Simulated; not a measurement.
## SnPb (model cell, started as NiAs type): following an unstable mode

Aim: this structure of SnPb (model cell, started as NiAs type) is to be tested for unstable modes, and one is followed downhill.

Program: an electronic-structure code. Level of theory: DFT LDA, scalar-relativistic, plane waves, PAW; PAW set soft_1. Results are calculated unless marked as measured.

Report form: the programs' logs are mostly left out.

The structure was built from a prototype and need not be the compound's stable phase.

### Step 1. Starting point

It takes space group P6_3/mmc (No. 194, hexagonal). Conventional cell: a = 4.106 Å, b = 4.106 Å, c = 8.024 Å, α = 90.00°, β = 90.00°, γ = 120.00°. Nearest to Pb lie 6 Sn at 3.11 Å. Nearest to Sn lie 6 Pb at 3.11 Å. Farther neighbours are not listed.

### Step 2. Response at finite wavevector

The cell comes from relaxations at this level that are not shown. Stability and thermal properties need the whole zone. Linear response on a 3×3×2 q mesh gives force constants as far as a supercell of that size would.

Contents of input.yaml:

```yaml
crystal:
  lattice:
    - [4.1061419237, -2.9045e-06, 0.0]
    - [-2.0530684464, 3.5560246697, 0.0]
    - [0.0, 0.0, 8.0239322139]
  atoms:
    - { symbol: Pb, position: [0.0, 0.0, 0.0] }
    - { symbol: Pb, position: [0.0, 0.0, 0.5] }
    - { symbol: Sn, position: [0.3333333333, 0.6666666667, 0.25] }
    - { symbol: Sn, position: [0.6666666667, 0.3333333333, 0.75] }
kpoints:
  mp_grid: { grid: [12, 12, 6] }
hamiltonian:
  xc: lda
  pseudopotentials: { kind: paw, paw: { folder: soft_1 }, xc_functional: pbe }
scf:
  occupations: { method: methfessel_paxton, width: 0.2 }
output:
  eigenvalues: true
phonons:
  method: dfpt
  qmesh: [3, 3, 2]
  temperatures: { t_max: 1000, t_step: 50 }
  qpath:
    path:
      - [[0.0, 0.0, 0.0], [0.5, 0.0, 0.0], [0.33333333, 0.33333333, 0.0], [0.0, 0.0, 0.0], [0.0, 0.0, 0.5], [0.5, 0.0, 0.5], [0.33333333, 0.33333333, 0.5], [0.0, 0.0, 0.5]]
      - [[0.5, 0.0, 0.5], [0.5, 0.0, 0.0]]
      - [[0.33333333, 0.33333333, 0.5], [0.33333333, 0.33333333, 0.0]]
    npoints: 10
```

The run is started by

```console
> dft run input.yaml --threads 4 --pin off --max-ram 10240MiB --backend cpu --events-out ev --progress --plain --runs-dir out
```

Wall time 26 min (4 threads of Arm Neoverse V1, shared host); peak memory 6 GiB; 1.7 h of CPU time.

This step gave:

```yaml
volume_per_atom: 29.29 Å³
gap_on_the_k_mesh: 0 eV
sum_rule_residual_before_enforcement: 6.02e-5 eV/Å²
lowest_frequency_on_the_path: -25.10 cm⁻¹
point_group: 6/mmm
highest_frequency_on_the_path_or_at_a_solved_wavevector: 117.8 cm⁻¹
highest_optical_mode_at_the_zone_centre_no_lo_to_term: 117.8 cm⁻¹
lowest_optical_zone_centre_mode: 54.39 cm⁻¹
lowest_mode_on_the_q_mesh_acoustic_modes_at_gamma_apart: -24.74 cm⁻¹
```

Frequencies (cm⁻¹) solved at each irreducible wavevector; negative means imaginary. Frequencies by wavevector, by row:

```csv
q in reciprocal lattice units,star,mode 1,mode 2,mode 3,mode 4,mode 10,mode 11,mode 12
0 0 0,1,0,0,0,54.4,96.9,97.5,117.8
0 0 -0.5,1,35.4,35.4,35.4,35.4,88.6,92.6,92.6
0 0.3333 0,6,-14.3,8.8,20.1,53.8,99.3,101.7,109.3
0 0.3333 -0.5,6,21.7,21.7,37.1,37.1,95.1,110.1,110.1
0.3333 0.3333 0,2,-24.7,40.3,40.3,43,101.7,101.7,113.1
0.3333 0.3333 -0.5,2,-18.8,-18.8,37.2,37.2,102.2,111.6,111.6
```

Interpolated from a 3×3×2 q mesh. The phonon branches at the labelled points (cm⁻¹):

```
    point  branch 1  branch 2  branch 3  branch 4  branch 9  branch 10  branch 11  branch 12
        Γ         0         0         0        54        97         97         98        118
  halfway        -6        28        30        48        98         98        100        107
        M       -25       -22        -8        60        87        101        105        112
  halfway       -25        22        24        53        93         95        109        109
        K       -25        40        40        43        88        102        102        113
  halfway       -16        38        40        42        92         99        101        106
        Γ         0         0         0        54        97         97         98        118
  halfway        18        18        26        49        92         94         94        109
        A        35        35        35        35        89         89         93         93
  halfway        18        18        37        37        90         90        108        108
        L        36        36        38        38       104        104        109        109
  halfway        12        12        36        36       103        103        110        110
        H       -19       -19        37        37       102        102        112        112
  halfway        13        13        37        37        94         94        109        109
        A        35        35        35        35        89         89         93         93
jump to L        36        36        38        38       104        104        109        109
  halfway         7         9        23        49        98         99        106        112
        M       -25       -22        -8        60        87        101        105        112
jump to H       -19       -19        37        37       102        102        112        112
  halfway        -6        12        12        54        93        107        107        110
        K       -25        40        40        43        88        102        102        113
```

Symmetry leaves 6 wavevectors to solve. The lowest mode among them, the acoustic zeros apart, lies at q = (0.333, 0.333, 0) and is imaginary, 24.7i cm⁻¹, so the energy falls along it.

### Step 3. The mode frozen in, largest atomic shift 0 Å

The mode followed lies at q = (0.333, 0.333, 0) with frequency 24.7i cm⁻¹, the softest among the wavevectors solved. At small amplitude the distorted cell has space group no. 176 by a symmetry search on the positions. The undistorted cell that holds it gives the zero of energy on the same k mesh.

System of this step: SnPb (model cell, started as NiAs type). It takes space group P6_3/mmc (No. 194, hexagonal). The conventional cell has a = 4.106 Å, b = 4.106 Å, c = 8.024 Å, α = 90.00°, β = 90.00°, γ = 120.00°. Nearest to Pb lie 6 Sn at 3.11 Å. Sn has 6 Pb at 3.11 Å nearest. Farther neighbours are not listed.

Contents of input.yaml:

```yaml
crystal:
  lattice:
    - [6.1592154009, 3.5560188607, 0.0]
    - [5.0308e-06, 7.1120464349, 0.0]
    - [0.0, 0.0, 8.0239322139]
  atoms:
    - { symbol: Pb, position: [0.3333333333, 0.3333333333, 0.0] }
    - { symbol: Pb, position: [0.6666666667, 0.6666666667, 0.0] }
    - { symbol: Pb, position: [0.0, 1.0, 0.0] }
    - { symbol: Pb, position: [0.3333333333, 0.3333333333, 0.5] }
    - { symbol: Pb, position: [0.6666666667, 0.6666666667, 0.5] }
    - { symbol: Pb, position: [0.0, 1.0, 0.5] }
    - { symbol: Sn, position: [1.0, 0.3333333333, 0.25] }
    - { symbol: Sn, position: [0.3333333333, 0.6666666667, 0.25] }
    - { symbol: Sn, position: [0.6666666667, 0.0, 0.25] }
    - { symbol: Sn, position: [0.3333333333, 0.0, 0.75] }
    - { symbol: Sn, position: [0.6666666667, 0.3333333333, 0.75] }
    - { symbol: Sn, position: [1.0, 0.6666666667, 0.75] }
kpoints:
  mp_grid: { grid: [6, 6, 6] }
hamiltonian:
  xc: lda
  pseudopotentials: { kind: paw, paw: { folder: soft_1 }, xc_functional: pbe }
scf:
  occupations: { method: methfessel_paxton, width: 0.2 }
output:
  forces: true
  stress: true
  eigenvalues: true
```

Elapsed: 13 s, on 4 threads; peak memory 1.4 GiB; 52 s of CPU time.

Numbers from this step:

* pressure: 0.02711 GPa
* energy from the undistorted cell: 0 meV/atom

The run ends at a pressure of 0.03 GPa.

### Step 4. The mode frozen in, largest atomic shift 0.32 Å

The atoms are moved along the unstable eigenvector, the largest shift by 0.32 Å, with the cell fixed.

input.yaml, the sections that differ from step 3:

```yaml
crystal:
  lattice:
    - [6.1592154009, 3.5560188607, 0.0]
    - [5.0308e-06, 7.1120464349, 0.0]
    - [0.0, 0.0, 8.0239322139]
  atoms:
    - { symbol: Pb, position: [0.3333333333, 0.3333333333, 7.557e-07] }
    - { symbol: Pb, position: [0.6666674645, 0.6666658688, -0.03872205] }
    - { symbol: Pb, position: [-7.978e-07, 1.0000007978, 0.038722699] }
    - { symbol: Pb, position: [0.3333333333, 0.3333333333, 0.4999992443] }
    - { symbol: Pb, position: [0.6666674645, 0.6666658688, 0.53872205] }
    - { symbol: Pb, position: [-7.978e-07, 1.0000007978, 0.461277301] }
    - { symbol: Sn, position: [0.974025515, 0.3852862879, 0.25] }
    - { symbol: Sn, position: [0.3852862878, 0.6406908756, 0.25] }
    - { symbol: Sn, position: [0.6406900818, -0.0259781058, 0.25] }
    - { symbol: Sn, position: [0.2813803789, 0.025977312, 0.75] }
    - { symbol: Sn, position: [0.6926424577, 0.2813803788, 0.75] }
    - { symbol: Sn, position: [1.0259752788, 0.6926460784, 0.75] }
# kpoints, hamiltonian, scf, output: as in step 3
```

Wall time 19 s (4 threads); peak memory 1.4 GiB; 73 s of CPU time.

This step gave:

```
pressure                         : -0.1936 GPa
energy from the undistorted cell : -9.8 meV/atom
```

The energy, extrapolated to zero smearing, is -9.80 meV/atom against the undistorted cell.

The run ends at a pressure of -0.19 GPa, with forces up to 0.085 eV/Å.

### Step 5. Energy along the mode, all amplitudes (two of the runs are shown above)

An imaginary frequency means negative curvature, so the energy should fall and then rise again as anharmonic terms take over.

This step gave:

```yaml
depth_at_the_lowest_point_sampled: 9.8 meV/atom
largest_atomic_shift_at_that_point: 0.32 Å
```

Energy from the parent against largest atomic shift:

```csv
largest atomic shift (Å),energy from the parent (meV/atom)
0.000,0
0.040,-0.228
0.080,-0.897
0.140,-2.62
0.220,-5.82
0.320,-9.8
0.450,-9.59
0.600,19.8
```

Displacement at unit largest shift by atom:

| atom | x (Å) | y (Å) | z (Å) | size |
| --- | --- | --- | --- | --- |
| Pb1 | 0.00 | 0.00 | 0.00 | 0.00 |
| Pb2 | 0.00 | 0.00 | -0.97 | 0.97 |
| Pb3 | 0.00 | 0.00 | 0.97 | 0.97 |
| Pb4 | 0.00 | 0.00 | 0.00 | 0.00 |
| Pb5 | 0.00 | 0.00 | 0.97 | 0.97 |
| Pb6 | 0.00 | 0.00 | -0.97 | 0.97 |
| Sn7 | -0.50 | 0.87 | 0.00 | 1.00 |
| Sn8 | 1.00 | 0.00 | 0.00 | 1.00 |
| Sn9 | -0.50 | -0.87 | 0.00 | 1.00 |
| Sn10 | -1.00 | 0.00 | 0.00 | 1.00 |
| Sn11 | 0.50 | -0.87 | 0.00 | 1.00 |
| Sn12 | 0.50 | 0.87 | 0.00 | 1.00 |

The lowest of the steps tried is at 0.32 Å, 9.8 meV/atom below the parent; the bottom of the well need not coincide with a step.

### Step 6. Relaxing from the distorted cell

Starting from the lowest point found, all atoms and the cell are let go, so that strain and other modes of the same symmetry can join in.

Changes to input.yaml since step 4:

```diff
@@ -29 +29,6 @@
   eigenvalues: true
+relax:
+  adjacent_minimum: "off"
+  f_tol: 0.002
+  max_steps: 120
+  cell: { stress_tol: 0.03 }
```

Run time: 7.6 min. Hardware: 4 threads; peak memory 1.4 GiB.

Relaxation path (22 of 24):

```csv
step,energy less that of the first step (eV),largest force component (eV/Å),pressure (GPa),volume (Å³)
1,0.0000,0.0837,-0.19,351.49
2,-0.0756,0.1325,0.14,347.04
3,-0.3727,0.1729,0.59,341.21
4,-0.4881,0.2410,-0.68,348.38
5,-0.1876,1.2915,2.29,333.73
6,-0.5936,0.0948,-0.08,341.82
8,-0.6604,0.0385,-0.21,339.50
9,-0.6632,0.0177,0.17,337.12
10,-0.6639,0.0132,0.03,337.72
11,-0.6644,0.0033,0.00,337.77
12,-0.6625,0.0287,-0.13,337.13
13,-0.6647,0.0053,0.12,336.72
14,-0.6653,0.0035,0.00,337.05
15,-0.6653,0.0031,0.00,337.04
16,-0.6653,0.0009,0.00,336.99
17*,-0.7062,0.0039,0.24,336.99
19,-0.7255,0.0119,-0.06,337.71
20,-0.7286,0.0117,0.00,336.54
21,-0.7288,0.0048,0.01,336.41
22,-0.7288,0.0038,-0.04,336.65
23,-0.7288,0.0001,0.00,336.40
24*,-0.7289,0.0001,0.00,336.40
```

Relaxation steps marked * repeat the geometry before them on a plane-wave basis chosen anew for their cell, so energy and pressure can jump there. Other such steps can lie between the rows shown. Relaxation steps 5, 12, 18 were tried and not accepted.

The run keeps the 12 symmetry operations that it works with, so distortions that break them were not tested.

```csv
cell as run,before,after,change
a (Å),7.112,6.230,-12.4 %
b (Å),7.112,6.230,-12.4 %
c (Å),8.024,10.009,+24.7 %
volume (Å³/atom),29.29,28.03,-4.3 %
```

The atoms that moved most (Å, as changes of fractional coordinates times the final cell):

```
atom      dx      dy      dz  length
 Sn8   0.158  -0.091   0.000   0.182
Sn12   0.158   0.091   0.000   0.182
Sn10  -0.158   0.091   0.000   0.182
Sn11   0.000  -0.182   0.000   0.182
 Sn7   0.000   0.182   0.000   0.182
 Sn9  -0.158  -0.091   0.000   0.182
 Pb5   0.000   0.000   0.134   0.134
 Pb2   0.000   0.000  -0.134   0.134
```

Final coordinates:

```cif
data_structure
_symmetry_space_group_name_H-M 'P 1'
_symmetry_Int_Tables_number 1
_cell_length_a 6.2297
_cell_length_b 6.2297
_cell_length_c 10.0091
_cell_angle_alpha 90.000
_cell_angle_beta 90.000
_cell_angle_gamma 60.000
_cell_volume 336.40
loop_
_atom_site_label
_atom_site_type_symbol
_atom_site_fract_x
_atom_site_fract_y
_atom_site_fract_z
_atom_site_occupancy
Pb1 Pb 0.33333 0.33333 0.00000 1
Pb2 Pb 0.66667 0.66667 0.94788 1
Pb3 Pb 0.00000 0.00000 0.05212 1
Pb4 Pb 0.33333 0.33333 0.50000 1
Pb5 Pb 0.66667 0.66667 0.55212 1
Pb6 Pb 0.00000 0.00000 0.44788 1
Sn7 Sn 0.97400 0.41452 0.25000 1
Sn8 Sn 0.41452 0.61148 0.25000 1
Sn9 Sn 0.61148 0.97400 0.25000 1
Sn10 Sn 0.25214 0.05519 0.75000 1
Sn11 Sn 0.69267 0.25214 0.75000 1
Sn12 Sn 0.05519 0.69267 0.75000 1
```

Numbers from this step:

```yaml
pressure: -0.002220 GPa
volume_per_atom: 28.03 Å³
```

The distorted start has space group P6_3/m; the relaxation ends in P6_3/m.

### Step 7. Results

```yaml
unstable_mode_of_the_parent: q = (0.333, 0.333, 0), 25i cm⁻¹
depth_at_the_lowest_point_sampled: 9.8 meV/atom
largest_atomic_shift_at_that_point: 0.32 Å
space_group_reached_within_0p01_a: P6_3/m
energy_gained_over_the_parent_first_relaxation_on_the_mesh_of_the_frozen_mode: 70.6 meV/atom
volume_per_atom_phase_reached: 28.0 Å³
```

In words: Along this mode the structure falls into P6_3/m, 70.6 meV/atom below the parent. At the parent's cell the well is 9.8 meV/atom deep on the steps tried, with its lowest point at a shift of 0.32 Å. Relaxing atoms and cell changes the gain by +60.80 meV/atom against the lowest step (energies at zero smearing). Most of the total comes from this relaxation. The modes of the phase reached were not computed on this path. Each path keeps the symmetry of its pattern, so a lower phase may lie along a pattern not tried. With no gap, or one that is small against the smearing, the frequencies hang on the k mesh and the smearing, most of all near Kohn anomalies. Spin-orbit coupling is left out, which can matter for the heavy elements here. The PAW files were made for PBE and serve the other functionals too. The starting cell was built on a prototype and not taken from a measurement, so the phase need not exist.

[Logs are printed without paths, hosts, clocks, repeated set-up lines and the standing remarks that a program may print on its own settings, such as how far it seeks lower states.]

[Hosts, paths, dates, database ids (printed as entryN), source tags and the programs' standing remarks are cut or masked in the printed files.]
